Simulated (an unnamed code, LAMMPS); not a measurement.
# How settings change the result for amorphous polycarbonate of ethylene (as short chains C26O24H38) at 300 K (176 atoms), part 2 of 3

Aim: see how far forces, energy, pressure and gap of amorphous polycarbonate of ethylene (as short chains C26O24H38) at 300 K (176 atoms) move when the settings change, and what each change costs. A setting counts as converged where the r.m.s. difference of forces stays under 1 % of the r.m.s. force.

unnamed code; Kohn-Sham DFT, PBE+D4, PAW (set soft_2), plane waves.

The cell: 52 C, 48 O and 76 H. The network of contacts between molecules at the start is that of the classical potential that made the cell. The density was typed from a rule of thumb and may lie off the real one at this temperature. Sampling is at Γ alone, for a cell whose shortest periodic width is 12 Å.

So far. Step 4 (Functional RPBE+D4): Forces differ from the reference by 103 meV/Å r.m.s., 11 % of their size; the pressure by +0.87 GPa and the gap by +0.044 eV. Step 5 (Accuracy high): Forces differ from the reference by 0.012 meV/Å r.m.s., 0.0013 % of their size, well within a tolerance of 1 %.

## 6. Dispersion D3(BJ)

One dispersion term is swapped for another; the reference holds D4. Such a term doesn't depend on the density, so the levels stay.

This step: Kohn-Sham DFT, PBE+D3(BJ), PAW (set soft_2), plane waves (unnamed code).

Input file input.yaml:

```yaml
crystal:
  lattice:
    - [12.39198, 0.0, 0.0]
    - [0.0, 12.39198, 0.0]
    - [0.0, 0.0, 12.39198]
  atoms:
    [... the 176 atom lines of step 3 ...]
kpoints:
  mp_grid: { grid: [1, 1, 1] }
hamiltonian:
  xc: pbe
  dispersion: d3bj
scf:
  occupations: { method: gaussian, width: 0.025 }
output:
  forces: true
  stress: true
  populations: true
  dos:
    method: { smearing: { sigma: 0.1 } }
    de: 0.1
    projected: { site_lists: { C: [C], H: [H], O: [O] } }
  eigenvalues: true
```

Command:

```bash
$ dft run input.yaml --threads 4 --pin off --max-ram 8192MiB --backend cpu --events-out ev --progress --plain --runs-dir out
```

Numbers of over 12 decimals in the logs are rounded to 6 here.

The program printed:

```text
[...]
Crystal: 176 atoms, lattice volume = 1902.927 Å³
Basis set: ecut = 420 eV, 37193 PW (Γ), exchange–correlation on 180×180×180 points (8 copies of the dense FFT grid, shifted against one another)
Bands: 462, of which v1, the nominal top of the filled ones, is band 286 counted from 1 (285 counted from 0)
Symmetry: 1 space group operations
[...]
k-points: 1
[...]
SCF iter   1: F=—  HF=-41473.920736 eV  |F-HF|=—  |Δ(HF+E_count)|=         —  Δρ=5.03e-3  dr2=4.99e-1  ethr=1.77e-3  ⟨swp⟩=6.0  Hψ=2072  notcnv=0  defer=27
[...]
SCF iter   9: F=—  HF=-41473.845998 eV  |F-HF|=—  |Δ(HF+E_count)|=   6.28e-7  Δρ=4.67e-6  dr2=3.92e-7  ethr=6.26e-10  ⟨swp⟩=2.0  Hψ=578  notcnv=0  defer=168
SCF iter  10: F=-41473.845998 eV  HF=-41473.845998 eV  |F-HF|=2.50e-8  |Δ(HF+E_count)|=   1.77e-8  Δρ=1.74e-6  dr2=5.77e-8  ethr=1.75e-11  ⟨swp⟩=14.0  Hψ=2764  notcnv=0
SCF 1 converged in 10 iterations: F = -41473.845998 eV  dr2 = 5.77e-8
[...]
SCF converged after 10 iterations
Free energy (F): -41473.845998 eV
[...]
Internal energy: -41473.845998 eV  (E = F + TS)
E sigma→0 (E₀):  -41473.845998 eV
Fermi energy:    1.760309 eV
[...]
Σ components = -41473.845998   (vs F -41473.845998, Δ=0.00e0)
--- Forces (eV/Å), atoms counted from 1 ---
  atom   1  C      2.87397332    -1.93556145     1.54089533
  atom   2  O     -1.82894950     0.79374678    -0.82987218
  atom   3  C     -1.00892965     1.76223592    -0.43666742
  atom   4  O      0.24863557    -0.42373482     1.09783068
[...]
atom 176  H      0.26076501    -0.07772600    -0.03288625
  max |Σ_I F_I| component: 1.94e-4 eV/Å
--- Stress (GPa, compression-positive) ---
        1.751511      -0.580836       0.457107
       -0.580835       0.466450      -0.826832
        0.457108      -0.826833       0.231114
  P = ⅓ Tr σ = 0.8164 GPa (8.164 kbar)
--- Band table (eV) ---
[...]
--- Löwdin populations: 176 sites ---
  site symbol       q [e]
     0      C      4.2264
     1      O      6.2373
     2      C      3.2996
[...]
175      H      0.8083
  spilling = 0.012908 (of n_electrons = 572.000000)
```

Wall time 32 s (4 threads of Arm Neoverse V2, shared host); peak memory 2.6 GiB; 2.1 min of CPU time.

Forces differ from the reference by 4.8 meV/Å r.m.s., 0.50 % of their size.

## 7. Cutoff 300 eV

A lower cutoff means fewer plane waves; the question is what that does to the forces. It goes from 420 to 300 eV.

This step: Kohn-Sham DFT, PBE+D4, PAW (set soft_2), plane waves (unnamed code).

Changes to input.yaml since step 6:

```diff
@@ -11,3 +11,3 @@
   xc: pbe
-  dispersion: d3bj
+  dispersion: d4
 scf:
@@ -23 +23,3 @@
   eigenvalues: true
+basis:
+  ecutwfc: "300 eV"
```

The program printed:

```text
Warning: basis.ecutwfc = 300 eV is below the records' recommended 420 eV, and the density's cutoff is lower with it unless basis.ecutrho_ratio is high enough to keep the records' density cutoff: compare with a run at a higher cutoff
[...]
Crystal: 176 atoms, lattice volume = 1902.927 Å³
Basis set: ecut = 300 eV, 22575 PW (Γ), exchange–correlation on 144×144×144 points (8 copies of the dense FFT grid, shifted against one another)
Bands: 462, of which v1, the nominal top of the filled ones, is band 286 counted from 1 (285 counted from 0)
Symmetry: 1 space group operations
[...]
k-points: 1
[...]
SCF iter   1: F=—  HF=-41443.477325 eV  |F-HF|=—  |Δ(HF+E_count)|=         —  Δρ=1.43e-2  dr2=1.26e0  ethr=1.77e-3  ⟨swp⟩=6.0  Hψ=1841  notcnv=0  defer=145
[...]
SCF iter  11: F=-41443.468659 eV  HF=-41443.468660 eV  |F-HF|=1.35e-8  |Δ(HF+E_count)|=   1.24e-8  Δρ=1.05e-6  dr2=2.39e-8  ethr=1.75e-11  ⟨swp⟩=4.0  Hψ=1111  notcnv=0
SCF 1 converged in 11 iterations: F = -41443.468659 eV  dr2 = 2.39e-8
[...]
SCF converged after 11 iterations
Free energy (F): -41443.468659 eV
[...]
Internal energy: -41443.468659 eV  (E = F + TS)
E sigma→0 (E₀):  -41443.468659 eV
Fermi energy:    1.764583 eV
[...]
--- Forces (eV/Å), atoms counted from 1 ---
  atom   1  C      2.95356879    -1.98775500     1.43305493
  atom   2  O     -1.92075829     0.75234125    -0.42483215
  atom   3  C     -0.97201889     1.72872924    -0.55525232
  atom   4  O      0.31361886    -0.43195514     0.79343950
  atom   5  O      0.74103779    -0.97968799    -0.31788442
  atom   6  C     -0.81897807    -0.32806043     0.93053775
  atom   7  C      0.39204083    -1.87801716    -0.04919491
  atom   8  O     -0.07051416    -0.00054234     0.08292633
  atom   9  C      2.49810811     1.87981624    -2.10767350
  atom  10  O     -0.88942903    -1.08866941     0.90589943
  atom  11  O     -1.79308709    -1.28011094     0.76534648
  atom  12  C      1.02594045    -1.57265799     0.80739613
  atom  13  C     -0.19886838     1.63015576     0.51137189
  atom  14  O      0.67355532     0.94669119    -0.48191580
[...]
atom 175  H     -0.03308338     0.64363498     0.05550399
  atom 176  H      0.16472066    -0.12423904    -0.06364679
  max |Σ_I F_I| component: 8.99e-5 eV/Å
--- Stress (GPa, compression-positive) ---
        2.729197      -0.674490       0.414479
       -0.674489       1.738762      -0.871995
        0.414480      -0.871996       1.396413
  P = ⅓ Tr σ = 1.9548 GPa (19.548 kbar)
--- Band table (eV) ---
[...]
--- Löwdin populations: 176 sites ---
  site symbol       q [e]
     0      C      4.2257
     1      O      6.2439
     2      C      3.2879
[...]
175      H      0.8076
  spilling = 0.012807 (of n_electrons = 572.000000)
```

Run time: 25 s. Hardware: 4 threads; peak memory 1.7 GiB.

The program notes that the cutoff lies under the one recommended for these potentials.

Forces differ from the reference by 117 meV/Å r.m.s., 12 % of their size, far over a tolerance of 1 %; the energy by +173 meV/atom, the pressure by +1.1 GPa and the gap by -0.008 eV. The setting is coarser than the default on purpose.

## 8. Functional BLYP+D4

BLYP pairs Becke exchange with LYP correlation, a common choice for molecules and liquids; it tends to underbind solids. Besides, the parameters of the dispersion term change with the functional.

This step: Kohn-Sham DFT, BLYP+D4, PAW (set soft_2), plane waves (unnamed code).

input.yaml, the sections that differ from step 7:

```yaml
hamiltonian:
  xc: blyp
  dispersion: d4
output:
  forces: true
  stress: true
  populations: intrinsic
  dos:
    method: { smearing: { sigma: 0.15 } }
    de: 0.1
    projected: { site_lists: { C: [C], H: [H], O: [O] } }
  eigenvalues: true
# crystal, kpoints, scf: as in step 7
# basis: removed
```

The program printed:

```text
[...]
Crystal: 176 atoms, lattice volume = 1902.927 Å³
Basis set: ecut = 420 eV, 37193 PW (Γ), exchange–correlation on 180×180×180 points (8 copies of the dense FFT grid, shifted against one another)
Bands: 462, of which v1, the nominal top of the filled ones, is band 286 counted from 1 (285 counted from 0)
Symmetry: 1 space group operations
[...]
k-points: 1
[...]
SCF iter   1: F=—  HF=-41613.318380 eV  |F-HF|=—  |Δ(HF+E_count)|=         —  Δρ=1.14e-2  dr2=1.56e0  ethr=1.77e-3  ⟨swp⟩=7.0  Hψ=2123  notcnv=0  defer=125
[...]
SCF iter  10: F=—  HF=-41613.658648 eV  |F-HF|=—  |Δ(HF+E_count)|=   4.53e-7  Δρ=4.03e-6  dr2=2.95e-7  ethr=2.01e-10  ⟨swp⟩=2.0  Hψ=580  notcnv=0  defer=168
SCF iter  11: F=-41613.658648 eV  HF=-41613.658648 eV  |F-HF|=5.31e-10  |Δ(HF+E_count)|=   7.92e-9  Δρ=1.24e-6  dr2=3.15e-8  ethr=1.75e-11  ⟨swp⟩=15.0  Hψ=2875  notcnv=0
SCF 1 converged in 11 iterations: F = -41613.658648 eV  dr2 = 3.15e-8
[...]
SCF converged after 11 iterations
Free energy (F): -41613.658648 eV
[...]
Internal energy: -41613.658648 eV  (E = F + TS)
E sigma→0 (E₀):  -41613.658648 eV
Fermi energy:    1.936943 eV
[...]
Σ components = -41613.658648   (vs F -41613.658648, Δ=0.00e0)
--- Forces (eV/Å), atoms counted from 1 ---
  atom   1  C      3.25248614    -2.13567406     1.56942293
  atom   2  O     -1.92730419     0.79630315    -0.73483199
  atom   3  C     -1.00907243     1.74560100    -0.42090670
  atom   4  O      0.27924235    -0.43139897     1.01629548
[...]
atom 176  H      0.34341903    -0.04267982    -0.00705593
  max |Σ_I F_I| component: 2.09e-4 eV/Å
--- Stress (GPa, compression-positive) ---
        2.402949      -0.653850       0.549718
       -0.653850       1.048415      -0.910323
        0.549717      -0.910322       0.477823
  P = ⅓ Tr σ = 1.3097 GPa (13.097 kbar)
--- Band table (eV) ---
[...]
--- intrinsic populations: 176 sites ---
  site symbol       q [e]
     0      C      4.2898
     1      O      6.3075
     2      C      3.3321
[...]
175      H      0.8281
  spilling = -0.000000 (of n_electrons = 572.000000)
```

It took 37 s on 4 threads; peak memory 2.7 GiB.

Forces differ from the reference by 133 meV/Å r.m.s., 14 % of their size; the pressure by +0.49 GPa and the gap by +0.016 eV.

## 9. Support functions low

The cell is solved in localised support functions.

This step: Kohn-Sham DFT, PBE+D4, PAW (set soft_2), localised support functions (low) (unnamed code).

input.yaml, the sections that differ from step 8:

```yaml
hamiltonian:
  xc: pbe
  dispersion: d4
scf:
  occupations: { method: gaussian, width: 0.025 }
  eigensolver: { kind: { support_functions: { accuracy: low } } }
  max_iter: 150
output:
  forces: true
  stress: true
  populations: true
  dos:
    method: { smearing: { sigma: 0.08 } }
    de: 0.1
    projected: { site_lists: { C: [C], H: [H], O: [O] } }
  eigenvalues: true
# crystal, kpoints: as in step 8
```

The program printed:

```text
Warning: scf.eigensolver.kind.support_functions: disabling space-group detection — the functions' gradient is summed over unrotated k-points, so no spatial operation reduces the k-mesh or symmetrises the density; time reversal is kept, so that k and −k are solved as one point where they differ and the mesh holds both, and exact exchange and, on two spinor components, a DFT+U term hold to it where the run has them: [...]
settings of this run that can trade accuracy for cost: scf.eigensolver.kind.support_functions; scf.eigensolver.kind.support_functions.accuracy: low [...]
[...]
Crystal: 176 atoms, lattice volume = 1902.927 Å³
Basis set: ecut = 420 eV, 37193 PW (Γ), exchange–correlation on 180×180×180 points (8 copies of the dense FFT grid, shifted against one another)
Bands: 344, of which v1, the nominal top of the filled ones, is band 286 counted from 1 (285 counted from 0)
Symmetry: 1 space group operations
k-points: 1
[...]
SCF iter   1: F=—  HF=-41526.806879 eV  |F-HF|=—  |Δ(HF+E_count)|=         —  Δρ=1.14e-1  dr2=2.58e2  ethr=1.00e-1
[...]
SCF iter  12: F=—  HF=-41474.686835 eV  |F-HF|=—  |Δ(HF+E_count)|=   2.23e-3  Δρ=3.54e-5  dr2=3.74e-5  ethr=1.62e-8  κ⁻¹=7.8e-5(r=7)
SCF iter  13: F=-41474.688592 eV  HF=-41474.688596 eV  |F-HF|=4.14e-6  |Δ(HF+E_count)|=   1.76e-3  Δρ=1.56e-5  dr2=7.64e-6  ethr=6.54e-9
SCF 1 converged in 13 iterations: F = -41474.710589 eV  dr2 = 7.64e-6
[...]
output.dos: on the support functions the solved levels are converged up to 4.563 eV from the Fermi level, so that the curves end at 4.026 eV, below the run's highest bands: a larger scf.n_extra_bands or scf.max_iter (beside forces or a stress its default or more) can extend them
SCF converged after 13 iterations
Stability not checked: this state was not tested for a lower state beside it, because the mixer in use, unlike msr1, does not test its closes by its own steps (another_mixer; see scf.mixing.algorithm and scf.lower_state_search)
Free energy (F): -41474.710589 eV
[...]
Internal energy: -41474.710589 eV  (E = F + TS)
E sigma→0 (E₀):  -41474.710589 eV
Fermi energy:    1.759887 eV
[...]
Σ components = -41474.710589   (vs F -41474.710589, Δ=0.00e0)
--- Forces (eV/Å), atoms counted from 1 ---
  atom   1  C      2.84238176    -1.90269360     1.53373289
  atom   2  O     -1.83170198     0.79904713    -0.83698990
  atom   3  C     -0.98827438     1.74949583    -0.44219802
  atom   4  O      0.24088576    -0.42112906     1.11455789
[...]
atom 176  H      0.26986732    -0.07127963    -0.03026955
  max |Σ_I F_I| component: 2.48e-3 eV/Å
--- Stress (GPa, compression-positive) ---
        1.733656      -0.576259       0.458816
       -0.576260       0.441001      -0.824299
        0.458816      -0.824301       0.202615
  P = ⅓ Tr σ = 0.7924 GPa (7.924 kbar)
--- Band table (eV) ---
[...]
--- Löwdin populations: 176 sites ---
  site symbol       q [e]
     0      C      4.2263
     1      O      6.2373
     2      C      3.2998
[...]
175      H      0.8084
  spilling = 0.012914 (of n_electrons = 572.000000)
[...]
```

Run time: 2.6 min. Hardware: 4 threads; peak memory 3.9 GiB; 10 min of CPU time.

The program notes that the band table was not solved further than the SCF left it and it switched symmetry off.

Keys that differ from the reference: support_functions.accuracy = "low" and scf.max_iter = 150.

Forces differ from the reference by 6.2 meV/Å r.m.s., 0.65 % of their size, within a tolerance of 1 %; the energy by -4.8 meV/atom and the pressure by -0.032 GPa. It took 2.6 min and 13 cycles; the reference's time can't be set against it, since the two runs asked for unlike analyses.

## 10. Other settings

Changed here: hamiltonian.dispersion = "d3bjatm", scf.initial_density.chi_scale = 0.3, scf.occupations.method = "fermi_dirac" and scf.occupations.width = 0.05.

This step: Kohn-Sham DFT, PBE+D3(BJ) with three-body term, PAW (set soft_2), plane waves (unnamed code).

input.yaml, the sections that differ from step 9:

```yaml
hamiltonian:
  xc: pbe
  dispersion: d3bjatm
scf:
  occupations: { method: fermi_dirac, width: 0.05 }
  initial_density: { chi_scale: 0.3 }
output:
  forces: true
  stress: true
  populations: true
  dos:
    method: { smearing: { sigma: 0.1 } }
    de: 0.1
    projected: { site_lists: { C: [C], H: [H], O: [O] } }
  eigenvalues: true
# crystal, kpoints: as in step 9
```

The program printed:

```text
[...]
Crystal: 176 atoms, lattice volume = 1902.927 Å³
Basis set: ecut = 420 eV, 37193 PW (Γ), exchange–correlation on 180×180×180 points (8 copies of the dense FFT grid, shifted against one another)
Bands: 462, of which v1, the nominal top of the filled ones, is band 286 counted from 1 (285 counted from 0)
Symmetry: 1 space group operations
[...]
k-points: 1
[...]
SCF iter   1: F=—  HF=-41813.618957 eV  |F-HF|=—  |Δ(HF+E_count)|=         —  Δρ=2.26e-1  dr2=2.42e3  ethr=3.10e-3  ⟨swp⟩=7.0  Hψ=2196  notcnv=0  defer=84
[...]
SCF iter  14: F=—  HF=-41473.461539 eV  |F-HF|=—  |Δ(HF+E_count)|=   8.53e-7  Δρ=4.32e-6  dr2=2.64e-7  ethr=9.74e-10  ⟨swp⟩=3.0  Hψ=580  notcnv=0  defer=168
SCF iter  15: F=-41473.461539 eV  HF=-41473.461539 eV  |F-HF|=4.62e-9  |Δ(HF+E_count)|=   4.79e-8  Δρ=1.51e-6  dr2=2.71e-8  ethr=1.75e-11  ⟨swp⟩=26.0  Hψ=4275  notcnv=0
SCF 1 converged in 15 iterations: F = -41473.461539 eV  dr2 = 2.71e-8
[...]
SCF converged after 15 iterations
Free energy (F): -41473.461539 eV
[...]
Internal energy: -41473.461539 eV  (E = F + TS)
E sigma→0 (E₀):  -41473.461539 eV
Fermi energy:    1.760099 eV
[...]
Σ components = -41473.461539   (vs F -41473.461539, Δ=0.00e0)
--- Forces (eV/Å), atoms counted from 1 ---
  atom   1  C      2.87216878    -1.93375890     1.54013418
  atom   2  O     -1.82926147     0.79423152    -0.83065093
  atom   3  C     -1.00826095     1.76167013    -0.43619202
  atom   4  O      0.24840724    -0.42351659     1.09879255
[...]
atom 176  H      0.26096977    -0.07786562    -0.03276266
  max |Σ_I F_I| component: 6.09e-5 eV/Å
--- Stress (GPa, compression-positive) ---
        1.816435      -0.580222       0.456720
       -0.580222       0.532487      -0.826693
        0.456721      -0.826694       0.299052
  P = ⅓ Tr σ = 0.8827 GPa (8.827 kbar)
--- Band table (eV) ---
[...]
--- Löwdin populations: 176 sites ---
  site symbol       q [e]
     0      C      4.2264
     1      O      6.2373
     2      C      3.2996
[...]
175      H      0.8083
  spilling = 0.012908 (of n_electrons = 572.000000)
```

Wall time 51 s (4 threads); peak memory 2.6 GiB; 3.3 min of CPU time.

Forces differ from the reference by 4.6 meV/Å r.m.s., 0.48 % of their size; the pressure by +0.059 GPa.

## 11. What each setting buys

Each row is set against the plane-wave reference (Kohn-Sham DFT, PBE+D4, PAW (set soft_2), plane waves; r.m.s. force component 0.948 eV/Å). Energies are set beside the reference only for runs with its functional, potentials and electron count. The program adds a Pulay correction for the finite basis to its stress, so pressure follows the cutoff otherwise than in a code without one. Times are for 4 threads of Arm Neoverse V2, shared host. The reference's time includes grids, which some other runs skip.

```
                                                                                                                                             run  Δ force, r.m.s. (meV/Å)  share of r.m.s. force (%)  Δ energy (meV/atom)  Δ pressure (GPa)  Δ gap (eV)  cycles     time  host memory (GiB)
                                                                                                                                       reference                        -                          -                    -                 -           -      10     38 s                2.6
                                                                                                                              functional RPBE+D4                      103                       10.8                    -             0.871      0.0439      10     36 s                2.7
                                                                                                                                   accuracy high                    0.012                     0.0013                    0                 0           0      12     42 s                2.7
                                                                                                                               dispersion D3(BJ)                     4.77                      0.503                    -           -0.0078           0      10     32 s                2.6
                                                                                                                                   cutoff 300 eV                      117                       12.3                  173              1.13      -0.008      11     25 s                1.7
                                                                                                                              functional BLYP+D4                      133                       14.0                    -             0.486      0.0157      11     37 s                2.7
                                                                                                                           support functions low                     6.21                      0.654                -4.81           -0.0317      6.0e-4      13  2.6 min                3.9
hamiltonian.dispersion = "d3bjatm", scf.initial_density.chi_scale = 0.3, scf.occupations.method = "fermi_dirac" and scf.occupations.width = 0.05                     4.57                      0.482                    -            0.0585     -1.0e-4      15     51 s                2.6
```

(Continued in part 3 of 3.)

[Logs are printed without paths, hosts, clocks, repeated set-up lines and the standing remarks that a program may print on its own settings, such as how far it seeks lower states.]

[Hosts, paths, dates, database ids (printed as entryN), source tags and the programs' standing remarks are cut or masked in the printed files.]
